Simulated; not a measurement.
# Quasiparticle gap of MgI2/MgI2 (1T bilayer)

How far does one-shot GW move the PBE gap of MgI2/MgI2 (1T bilayer)?

Main program and level: unnamed code; PBE, then G0W0 on it, plane waves, PAW.

### 1. The structure

The cell holds 6 atoms: 2 Mg and 4 I. Cell: a = 4.210 Å, b = 4.210 Å, c = 47.000 Å, α = 90.0°, β = 90.0°, γ = 120.0°. It derives from I2Mg1. Regions: layer 1 (MgI2), 3 atoms (1 Mg and 2 I); layer 2 (MgI2), 3 atoms (1 Mg and 2 I). Vacuum lies along c.

The start is a generated structure, not a measured one. At the settings of the band run the largest force is still 0.10 eV/Å. Spin-orbit coupling is left out unless a step names it. The default PAW set here is soft_2. Its files were made with PBE. The Coulomb interaction is cut off across the vacuum.

### 2. Relaxation

The structure is relaxed first.

This step: DFT, PBE-D3(BJ), plane waves, PAW.

Contents of input.yaml:

```yaml
crystal:
  lattice:
    - [4.21, 0.0, 0.0]
    - [-2.105, 3.6459669499, 0.0]
    - [0.0, 0.0, 47.0]
  atoms:
    - { symbol: Mg, position: [0.0, 0.0, 0.4304255319] }
    - { symbol: I, position: [0.3333333333, 0.6666666667, 0.4659574468] }
    - { symbol: I, position: [0.6666666667, 0.3333333333, 0.3948936171] }
    - { symbol: Mg, position: [0.3333333333, 0.6666666667, 0.5695744681] }
    - { symbol: I, position: [0.0, 0.0, 0.6051063829] }
    - { symbol: I, position: [0.6666666667, 0.3333333333, 0.5340425532] }
  periodic: [true, true, false]
kpoints:
  mp_grid: { grid: [6, 6, 1] }
hamiltonian:
  xc: pbe
  dispersion: d3bj
scf:
  occupations: { method: fermi_dirac, width: 0.02 }
relax:
  f_tol: 0.01
  max_steps: 100
  cell: {}
```

Started as:

```console
dft run input.yaml --threads 4 --pin off --max-ram 17510MiB --backend cpu --events-out ev --progress --plain --runs-dir out
```

Numbers of over 12 decimals in the logs are rounded to 6 here.

The log of the run:

```text
Engine: dft, aarch64-unknown-linux-gnu
Pseudopotentials: kind: paw
Pseudopotential: Mg, paw, valence charge 10, recommended cutoff 420 eV (normal), Mg.paw
Pseudopotential: I, paw, valence charge 17, recommended cutoff 420 eV (normal), I.paw
Functional definition: PBE
  parameter kappa = 0.804
  parameter beta = 0.066725
  exchange = pbe_x(kappa = kappa, mu = beta*pi^2/3)
  correlation = pbe_c(beta = beta)
Crystal: 6 atoms, lattice volume = 721.427 Å³
Basis set: ecut = 420 eV, 13939 PW (Γ), exchange–correlation on 60×60×640 points (8 copies of the dense FFT grid, shifted against one another)
Bands: 53, of which v1, the nominal top of the filled ones, is band 44 counted from 1 (43 counted from 0)
Symmetry: 6 space group operations
Space group: P3m1 (ITA 156), of the structure as read, at distance tolerance 9.0e-5 Å
k-points: 7 of 36 (time reversal used)
Non-local potential: Mg, projectors of the file, l = 0: 3, l = 1: 2, l = 2: 1
Non-local potential: I, projectors of the file, l = 0: 2, l = 1: 2, l = 2: 2, l = 3: 2
PAW form: soft (Blöchl's): semilocal exchange-correlation on the pseudo side does not see the compensation charge
PAW one-centre angular grid: Mg, 110 points (default); XC on 64 Gauss nodes
PAW one-centre angular grid: I, 590 points (default); XC on 64 Gauss nodes
Initial density: superposition of atomic densities (neutral atoms: chi_scale 0, normalization atom), corrected by the library's trained network
Initial wavefunctions: pseudopotential atomic-orbital guess
Functional: x = pbe(κ = 0.804, μ = 0.219515), c = pbe(β = 0.066725)
SCF iter   1: F=—  HF=-33907.162968 eV  |F-HF|=—  |Δ(HF+E_count)|=         —  Δρ=4.80e-4  dr2=6.89e-3  ethr=1.77e-3  ⟨swp⟩=22.6  Hψ=2599  notcnv=0  defer=2
preconditioner: auto → Resta (q_TF=auto, 1.921 Å⁻¹)  ε∞=1.6  [insulator: Δε(μ)=3.532 eV  Ē_g=9.864 eV  σ=0.020 eV  W_gap=1.00  n_scr=106 (ndim 8)  ℏωp=7.8 eV  f_vac=0.710  D(μ)=0.00/eV (n_scr^D=0)  ε∞_Penn≈1.6  vacuum switching on, ρ_ref=7.1e-3 e/Å³]
SCF iter   2: F=—  HF=-33907.159192 eV  |F-HF|=—  |Δ(HF+E_count)|=   3.78e-3  Δρ=3.06e-4  dr2=2.05e-3  ethr=7.83e-6  ⟨swp⟩=4.7  Hψ=978  notcnv=0  defer=25
SCF iter   3: F=—  HF=-33907.159099 eV  |F-HF|=—  |Δ(HF+E_count)|=   9.38e-5  Δρ=1.52e-4  dr2=2.76e-4  ethr=2.33e-6  ⟨swp⟩=2.7  Hψ=493  notcnv=0  defer=25
SCF iter   4: F=—  HF=-33907.159314 eV  |F-HF|=—  |Δ(HF+E_count)|=   2.15e-4  Δρ=5.66e-5  dr2=3.26e-5  ethr=3.14e-7  ⟨swp⟩=3.3  Hψ=578  notcnv=0  defer=25
SCF iter   5: F=—  HF=-33907.159177 eV  |F-HF|=—  |Δ(HF+E_count)|=   1.36e-4  Δρ=1.78e-5  dr2=2.56e-6  ethr=3.70e-8  ⟨swp⟩=2.9  Hψ=544  notcnv=0  defer=25
SCF iter   6: F=—  HF=-33907.159182 eV  |F-HF|=—  |Δ(HF+E_count)|=   4.14e-6  Δρ=6.06e-6  dr2=9.23e-7  ethr=2.91e-9  ⟨swp⟩=2.9  Hψ=631  notcnv=0  defer=25
SCF iter   7: F=—  HF=-33907.159182 eV  |F-HF|=—  |Δ(HF+E_count)|=   2.38e-8  Δρ=2.68e-6  dr2=1.05e-7  ethr=1.05e-9  ⟨swp⟩=3.3  Hψ=546  notcnv=0  defer=25
SCF iter   8: F=-33907.159182 eV  HF=-33907.159182 eV  |F-HF|=1.14e-7  |Δ(HF+E_count)|=   1.05e-7  Δρ=1.03e-6  dr2=6.41e-9  ethr=1.14e-10  ⟨swp⟩=6.4  Hψ=1285  notcnv=0
SCF 1 converged in 8 iterations: F = -33907.159182 eV  dr2 = 6.41e-9
  greatest PAW one-centre occupation: 1.000 electrons in one spin orbital (limit 2), on the Mg atom at site 3 (counted from 0), in its partial waves of l = 0
relax step   1: F+E_penalty+E_count = -33907.15918183 eV  Δ(F+E_penalty+E_count) = +0.000e0 eV  max|allowed force component| = 2.251e-1 eV/Å  Δτ_max = 0.0000 Å  P = -1.632 N/m  Ω = 721.427 Å³  fix = [c, alpha, beta]  reactions: c -0.000 N/m  (8 SCF iters, dr2 threshold 1.00e-7 eV, accepted)
[...]
relax step   2: F+E_penalty+E_count = -33907.18720802 eV  Δ(F+E_penalty+E_count) = -2.803e-2 eV  max|allowed force component| = 1.762e-1 eV/Å  Δτ_max = 0.1927 Å  P = -0.591 N/m  Ω = 711.602 Å³  energy of the carried Pulay correction = +2.362e-4 eV  fix = [c, alpha, beta]  reactions: c -0.000 N/m  (7 SCF iters, dr2 threshold 6.00e-7 eV, accepted)
[...]
relax step   3: F+E_penalty+E_count = -33907.19916007 eV  Δ(F+E_penalty+E_count) = -1.195e-2 eV  max|allowed force component| = 7.457e-2 eV/Å  Δτ_max = 0.0304 Å  P = -0.582 N/m  Ω = 706.940 Å³  energy of the carried Pulay correction = +3.494e-4 eV  fix = [c, alpha, beta]  reactions: c -0.000 N/m  (5 SCF iters, dr2 threshold 6.00e-7 eV, accepted)
[...]
relax step   4: F+E_penalty+E_count = -33907.20681064 eV  Δ(F+E_penalty+E_count) = -7.651e-3 eV  max|allowed force component| = 1.661e-2 eV/Å  Δτ_max = 0.0259 Å  P = -0.121 N/m  Ω = 695.588 Å³  energy of the carried Pulay correction = +6.282e-4 eV  fix = [c, alpha, beta]  reactions: c -0.000 N/m  (6 SCF iters, dr2 threshold 3.48e-7 eV, accepted)
[...]
relax step   5: F+E_penalty+E_count = -33907.20711952 eV  Δ(F+E_penalty+E_count) = -3.089e-4 eV  max|allowed force component| = 6.391e-3 eV/Å  Δτ_max = 0.0107 Å  P = +0.023 N/m  Ω = 693.854 Å³  energy of the carried Pulay correction = +6.712e-4 eV  fix = [c, alpha, beta]  reactions: c +0.000 N/m  (6 SCF iters, dr2 threshold 1.73e-8 eV, accepted)
[...]
relax step   6: F+E_penalty+E_count = -33907.20642186 eV  Δ(F+E_penalty+E_count) = +6.977e-4 eV  max|allowed force component| = 6.385e-3 eV/Å  Δτ_max = 0.0000 Å  P = +0.024 N/m  Ω = 693.854 Å³  fix = [c, alpha, beta]  reactions: c +0.000 N/m  stress off target by 2.43e-2 N/m on what of the cell is left free  SCF on the basis re-selected at this cell (its energy is not comparable with the rows above)  (6 SCF iters)
basis re-selected at this cell: Δ(F+E_penalty+E_count) = +6.977e-4 eV, ΔP = +0.001 N/m vs the last step (what re-selecting the basis moved, of the pressure what is left beyond the Pulay correction that the steps carried, after the strain that the cell walked since its last selection, with what the two solves' SCF thresholds leave and, on support functions, any second-order correction that the steps lacked; it is no m [...]
SCF converged after 6 iterations
Free energy (F): -33907.206422 eV
Harris-Foulkes:  -33907.206422 eV  (|F-HF|=5.82e-11)
Internal energy: -33907.206422 eV  (E = F + TS)
E sigma→0 (E₀):  -33907.206422 eV
Fermi energy:    -4.557179 eV
--- Per-component energies (eV) ---
  E_band       = -3232.826618
  E_kinetic    = 908.168501
  E_local      = -363535.712761  (includes V_loc(G=0)·N_el)
  E_nonlocal   = -171.205539
  E_hartree    = 180941.571326
  E_xc         = -570.587605
  E_vxc        = -589.711920  (∫ρ·V_xc dr)
  E_paw        = -19852.594351  (= ΣΔE_a)
  E_vpaw       = -1727.507871  (= ΣTr[D̂ρ^β])
  E_aug_tail   = -0.000062  (compensation charges beyond the density's cutoff)
  E_ewald      = 168374.794859
  E_disp       = -1.640790  (pairwise vdW)
  E_smearing   = -0.000000  (= −TS)
  E_closure    = 0.000000  (closes the sum)
  Σ components = -33907.206422   (vs F -33907.206422, Δ=0.00e0)
--- Forces (eV/Å), atoms counted from 1 ---
  atom   1  Mg     0.00000000     0.00000000     0.00033995
  atom   2  I      0.00000000     0.00000000     0.00316073
  atom   3  I      0.00000000    -0.00000000    -0.00638523
  atom   4  Mg     0.00000000    -0.00000000    -0.00008436
  atom   5  I      0.00000000    -0.00000000     0.00630388
  atom   6  I      0.00000000     0.00000000    -0.00333477
  max |Σ_I F_I| component: 2.06e-7 eV/Å
--- 2D stress c σ (N/m, compression-positive) ---
        0.024345       0.000000       0.000000
       -0.000000       0.024345      -0.000000
        0.000000      -0.000000       0.000000
  P = ½ c Tr σ = 0.0243 N/m
--- Relaxed structure (5 steps of the walk, 5 accepted, 1 SCFs on fresh bases) ---
  F+E_penalty+E_count = -33907.20642186 eV   max|allowed force component| = 6.385e-3 eV/Å   (the final SCF, on the basis selected at the relaxed cell)
  cell:  # Å, volume = 693.8537 Å³
    - [4.128761, 0.0, 0]
    - [-2.064380, 3.575612, 0]
    - [0, 0, 47.0]
  atoms:
    - { symbol: Mg, position: [-4.642304550589937e-18, 0, 0.427182] }
    - { symbol: I, position: [0.333333, 0.666667, 0.462853] }
    - { symbol: I, position: [0.666667, 0.333333, 0.391435] }
    - { symbol: Mg, position: [0.333333, 0.666667, 0.572822] }
    - { symbol: I, position: [4.949474812436177e-18, 0, 0.608565] }
    - { symbol: I, position: [0.666667, 0.333333, 0.537144] }
```

Run time: 34 s. Hardware: 4 threads of Arm Neoverse V1, shared host; peak memory 1.1 GiB.

Relaxation path:

```
step  energy less that of the first step (eV)  largest force component (eV/Å)  volume (Å³)
   1                                   0.0000                          0.2251       721.43
   2                                  -0.0280                          0.1762       711.60
   3                                  -0.0400                          0.0746       706.94
   4                                  -0.0476                          0.0166       695.59
   5                                  -0.0479                          0.0064       693.85
  6*                                  -0.0472                          0.0064       693.85
```

Relaxation steps marked * repeat the geometry before them on a plane-wave basis chosen anew for their cell, so energy and pressure can jump there.

The run keeps the 6 symmetry operations that it works with, so distortions that break them were not tested.

```
cell as run  before  after  change
      a (Å)   4.210  4.129  -1.9 %
      b (Å)   4.210  4.129  -1.9 %
```

The atoms that moved most (Å, along periodic axes as changes of fractional coordinates times the final cell, across vacuum about the mean position):

```
atom     dx     dy      dz  length
  I3  0.000  0.000  -0.163   0.163
  I5  0.000  0.000   0.163   0.163
 Mg4  0.000  0.000   0.153   0.153
 Mg1  0.000  0.000  -0.152   0.152
  I2  0.000  0.000  -0.146   0.146
  I6  0.000  0.000   0.146   0.146
```

Final coordinates:

```cif
data_structure
_symmetry_space_group_name_H-M 'P 1'
_symmetry_Int_Tables_number 1
_cell_length_a 4.1288
_cell_length_b 4.1288
_cell_length_c 47.0000
_cell_angle_alpha 90.000
_cell_angle_beta 90.000
_cell_angle_gamma 120.000
_cell_volume 693.85
loop_
_atom_site_label
_atom_site_type_symbol
_atom_site_fract_x
_atom_site_fract_y
_atom_site_fract_z
_atom_site_occupancy
Mg1 Mg 0.00000 0.00000 0.42718 1
I2 I 0.33333 0.66667 0.46285 1
I3 I 0.66667 0.33333 0.39143 1
Mg4 Mg 0.33333 0.66667 0.57282 1
I5 I 0.00000 0.00000 0.60856 1
I6 I 0.66667 0.33333 0.53714 1
```

### 3. The PBE band structure

Levels along a band path and on the mesh show where this functional puts the band edges.

This step: DFT, PBE, plane waves, PAW.

The cell differs from the one that the last finished run ended in (c 47.000 → 43.600 Å).

Contents of input.yaml:

```yaml
crystal:
  lattice:
    - [4.1287607801, 0.0, 0.0]
    - [-2.06438039, 3.5756117217, 0.0]
    - [0.0, 0.0, 43.6]
  atoms:
    - { symbol: Mg, position: [0.0, 0.0, 0.4215036239] }
    - { symbol: I, position: [0.3333333333, 0.6666666667, 0.4599560001] }
    - { symbol: I, position: [0.6666666667, 0.3333333333, 0.3829690009] }
    - { symbol: Mg, position: [0.3333333333, 0.6666666667, 0.5785012685] }
    - { symbol: I, position: [0.0, 0.0, 0.6170309991] }
    - { symbol: I, position: [0.6666666667, 0.3333333333, 0.540040629] }
  periodic: [true, true, false]
kpoints:
  mp_grid: { grid: [6, 6, 1] }
  band_path:
    path:
      - [0, 0, 0]
      - [0.5, 0, 0]
      - [0.3333333333333, 0.3333333333333, 0]
      - [0, 0, 0]
    npoints: 10
hamiltonian:
  xc: pbe
scf:
  occupations: { method: fermi_dirac, width: 0.02 }
  n_extra_bands: 6
output:
  eigenvalues: true
  forces: true
  stress: true
  write_density: true
  write_potential: true
  elf: true
  volumetric_format: npy
```

The log of the run:

```text
[...]
Crystal: 6 atoms, lattice volume = 643.660 Å³
Basis set: ecut = 420 eV, 12409 PW (Γ), exchange–correlation on 60×60×600 points (8 copies of the dense FFT grid, shifted against one another)
Bands: 50, of which v1, the nominal top of the filled ones, is band 44 counted from 1 (43 counted from 0)
Symmetry: 6 space group operations
[...]
k-points: 7 of 36 (time reversal used)
[...]
SCF iter   1: F=—  HF=-33905.568697 eV  |F-HF|=—  |Δ(HF+E_count)|=         —  Δρ=5.10e-4  dr2=5.08e-3  ethr=1.77e-3  ⟨swp⟩=23.9  Hψ=2459  notcnv=0
[...]
SCF iter   7: F=-33905.565627 eV  HF=-33905.565626 eV  |F-HF|=1.91e-7  |Δ(HF+E_count)|=   1.52e-7  Δρ=2.11e-6  dr2=6.64e-8  ethr=1.14e-10  ⟨swp⟩=27.4  Hψ=3428  notcnv=0
SCF 1 converged in 7 iterations: F = -33905.565627 eV  dr2 = 6.64e-8
[...]
NSCF: frozen V_eff on 31 k-points
WARN: The input density's exchange-correlation potential varies sharply where the density is thin. Do not read a vacuum level from v_tot or v_xc, or from such a field of the output density. On a cell that repeats whose density bears no net charge and no dipole along the vacuum's axis use v_es (v_loc + v_h of the components); under efield.dipole_correction with no amplitude use v_es + v_field, which holds any external [...]
SCF converged after 7 iterations
Free energy (F): -33905.565627 eV
[...]
Internal energy: -33905.565627 eV  (E = F + TS)
E sigma→0 (E₀):  -33905.565627 eV
Fermi energy:    -4.556979 eV
[...]
--- Forces (eV/Å), atoms counted from 1 ---
  atom   1  Mg     0.00000000     0.00000000    -0.02614364
  atom   2  I     -0.00000000     0.00000000    -0.00669353
  atom   3  I      0.00000000    -0.00000000    -0.10265195
  atom   4  Mg     0.00000000     0.00000000     0.02658077
  atom   5  I      0.00000000     0.00000000     0.10239304
  atom   6  I     -0.00000000     0.00000000     0.00648499
  max |Σ_I F_I| component: 3.03e-5 eV/Å
--- 2D stress c σ (N/m, compression-positive) ---
        1.945622      -0.000000       0.000000
       -0.000000       1.945622       0.000000
        0.000000       0.000000       0.000000
  P = ½ c Tr σ = 1.9456 N/m
--- Band table (eV; the first three rows and the last of 7) ---
  k-point 0: bands = [... 40 lower, -6.3805, -6.3805, -6.3266, -6.3266, -2.3708, -1.8828 (-1.8828°), -1.4303 (-1.4303°), -1.3668 (-1.3668°), ... 2 higher]
  k-point 1: bands = [... 40 lower, -6.8930, -6.6035, -6.4892, -6.4053, -1.6279 (-1.6279°), -1.5064 (-1.5064°), -0.8404 (-0.8404°), -0.7248 (-0.7249°), ... 2 higher]
  k-point 2: bands = [... 40 lower, -7.0810, -6.8005, -6.7602, -6.6448, -2.3233, -2.2038, -0.9825, -0.7619, ... 2 higher]
  k-point 6: bands = [... 40 lower, -7.3516, -7.1720, -7.1646, -6.9946, -1.9716, -1.9145, -0.2631, 0.0122, ... 2 higher]
  ° read free of the cell's end (the report's vacuum.weakly_bound_levels)
```

Run time: 22 s. Hardware: 4 threads; peak memory 1.4 GiB; 85 s of CPU time.

Reading the cycles: dr2 is the Hartree energy of the density residual (eV), the measure of convergence; HF is the Harris–Foulkes estimate of the energy, which meets the free energy F at convergence.

This step gave:

```
filled bands                    : 44
gap                             : 3.545 eV
valence top at                  : Γ
conduction bottom at            : M
least direct gap                : 3.956 eV
cell height                     : 43.60 Å
thickness between outer atoms   : 10.21 Å
ionisation potential (top face) : 6.324 eV
electron affinity (top face)    : 2.779 eV
```

Over mesh and path the gap is 3.545 eV, from k = Γ to k = (0.500, 0.000, 0.000). The least direct gap found is 3.956 eV, at k = Γ. The program's warnings for this run: xc potential rough in thin density.

The electronic bands at the labelled points (eV, zero at the top of the highest nominally filled band):

```
  point  band 41  band 42  band 43  band 44  band 45  band 46  band 47  band 48
      Γ    -0.05    -0.05     0.00     0.00     3.96     4.44     4.90     4.96
halfway    -0.75    -0.35    -0.30    -0.19     4.46     4.57     5.45     5.66
      M    -0.87    -0.66    -0.57    -0.44     3.54     3.69     5.27     5.36
halfway    -1.00    -0.87    -0.72    -0.60     4.10     4.24     5.96     6.05
      K    -1.03    -0.85    -0.84    -0.67     4.35     4.41     6.06     6.34
halfway    -0.81    -0.74    -0.52    -0.29     4.74     4.87     5.95     5.96
      Γ    -0.05    -0.05     0.00     0.00     3.96     4.44     4.90     4.96
```

Electrostatic potential energy in the ca plane at fractional y = 0.000, with atoms of Mg and I within 0.2 Å of it. With pseudopotentials it is smooth inside the atoms' cores, unlike the true potential.

Ten even steps from '0' (-18 eV) to '9' (0 eV), each cell a mean:
```
99999999999999999999862000036899999999999998
99999999999999999999875100157899999999999988
99999999999999999998877544577889999999888888
99999999999999999987777777777778999998777777
99999999999999999876567888876567899987556666
99999999999999999875567888876557899987556666
99999999999999999976667888876668999987666776
99999999999999999988777666677788999998878877
99999999999999999998876311367889999999988888
99999999999999999999873000047899999999999998
99999999999999999999862000026899999999999998
```
Columns run along c (16.0 Å, from fractional 0.22 to 0.59 of the cell; values clipped at the 3rd and 97th percentile), rows up along a (4.1 Å). Atoms in or near the plane, at fractional coordinates: Mg at (0.42, 0.00).

ELF in the ca plane at fractional y = 0.000, with atoms of Mg and I within 0.2 Å of it. It is the smooth field of the valence electrons, not physical close to the nuclei.

Values, 6 rows by 16 columns, each cell a mean:
```
0.00 0.00 0.00 0.00 0.00 0.01 0.05 0.15 0.19 0.23 0.15 0.06 0.01 0.05 0.08 0.11
0.00 0.00 0.00 0.00 0.01 0.09 0.41 0.60 0.29 0.22 0.60 0.41 0.05 0.40 0.54 0.23
0.00 0.00 0.00 0.00 0.02 0.27 0.69 0.73 0.44 0.35 0.72 0.66 0.10 0.66 0.78 0.45
0.00 0.00 0.00 0.00 0.02 0.23 0.66 0.73 0.44 0.35 0.72 0.63 0.09 0.63 0.76 0.41
0.00 0.00 0.00 0.00 0.00 0.05 0.27 0.47 0.21 0.16 0.47 0.28 0.03 0.27 0.38 0.17
0.00 0.00 0.00 0.00 0.00 0.00 0.03 0.09 0.23 0.26 0.09 0.03 0.01 0.02 0.04 0.12
```
Columns run along c (16.0 Å, from fractional 0.22 to 0.59 of the cell), rows up along a (4.1 Å). Atoms in or near the plane, at fractional coordinates: Mg at (0.42, 0.00).

(Part 1 of 2 ends here.)

[Paths, hosts, dates, memory and timing lines, banners, echoed tables and standing remarks are left out of the program output.]

[Logs are printed without paths, hosts, clocks, repeated set-up lines and the standing remarks that a program may print on its own settings, such as how far it seeks lower states.]

[Runs of the session that timed out or met a known fault of the program may be left out.]

[Cells called generated may have been cut or substituted from an entry of the Crystallography Open Database or the Materials Project.]

[Hosts, paths, dates, database ids (printed as entryN), source tags and the programs' standing remarks are cut or masked in the printed files.]
